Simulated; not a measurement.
# MoS2 monolayer (2H): optical mode 1 E'' against strain, fitted and tested on a withheld row

System: MoS2 monolayer (2H), 1 Mo and 2 S in the cell. From the study “MoS2 monolayer (2H): modes against biaxial strain in the plane of the sheet”.

Method: DFT PBEsol, scalar-relativistic, plane waves, PAW; PAW set soft_1. Settings shared by all rows: cutoff 420 eV, 12×12×1 k-mesh. These are harmonic frequencies at zero temperature: anharmonic shifts, linewidths and thermal expansion are left out. The starting cell was built on a prototype and not taken from a measurement. The PAW files were made for PBE; the program adapts parts of them to the functional of the run, but their partial waves stay those of PBE, an approximation that was not tested in this session. Only the zone centre was solved, so an instability at another wavevector cannot show here. In a sheet the LO-TO splitting vanishes at the zone centre, so no such term is missing here.

Optical modes are counted from below at rest and tracked from member to member by their patterns, and modes that stay within 0.3 cm⁻¹ of each other stand once; labels, where given, are those at rest; the cell is clamped and the atoms are relaxed.

The table, with one value held back:

```csv
strain (%),optical mode 1 E'' (cm⁻¹)
-3,291.53
-2,289.98
-1,288.04
0,285.72
1,283.05
2,280.01
3,276.64
4,272.93
5,?
```

Fit the rows given and predict the optical mode 1 E'' at strain = 5 %.

**Law.** A mode that keeps its pattern shifts smoothly with strain, linearly at first; a cubic holds the slope and its change. In symbols, ω = c0 + c1 x + c2 x² + c3 x³, x in %, with optical mode 1 E'' in cm⁻¹.

**Fit.** Least squares on 8 rows gives c0 = 285.725, c1 = -2.4985, c2 = -0.18225 and c3 = 0.0018182.

```csv
strain (%),computed,fit,computed − fit
-3,291.53,291.531,-0.001
-2,289.98,289.978,0.002
-1,288.04,288.039,0.001
0,285.72,285.725,-0.005
1,283.05,283.046,0.004
2,280.01,280.014,-0.004
3,276.64,276.638,0.002
4,272.93,272.931,-0.001
```

At zero strain the mode shifts by -2.5 cm⁻¹, or -0.874 %, for each percent of strain.

**Prediction.** At strain = 5 % the law predicts 268.904 cm⁻¹. The computed value is 268.90 cm⁻¹, within one unit of its last digit of the prediction. The row lies beyond the fitted rows, so this is an extrapolation. The miss is of the size of the rounding of the printed values.

Measured cost of this study's runs, whether or not they are used above (PBEsol, MoS2, 3 atoms, k-mesh 12×12×1, cutoff 420 eV), all on 4 threads of Intel Xeon Platinum 8488C (Sapphire Rapids), shared host:

| run | runs | wall time |
| --- | --- | --- |
| cell relaxation | 2 | 6.2 to 11 s each |
| DFPT phonons | 9 | 20 to 23 s each |
| relaxation of atoms | 8 | 6.6 to 8.3 s each |

[Logs are printed without paths, hosts, clocks, repeated set-up lines and the standing remarks that a program may print on its own settings, such as how far it seeks lower states.]

[Hosts, paths, dates, database ids (printed as entryN), source tags and the programs' standing remarks are cut or masked in the printed files.]
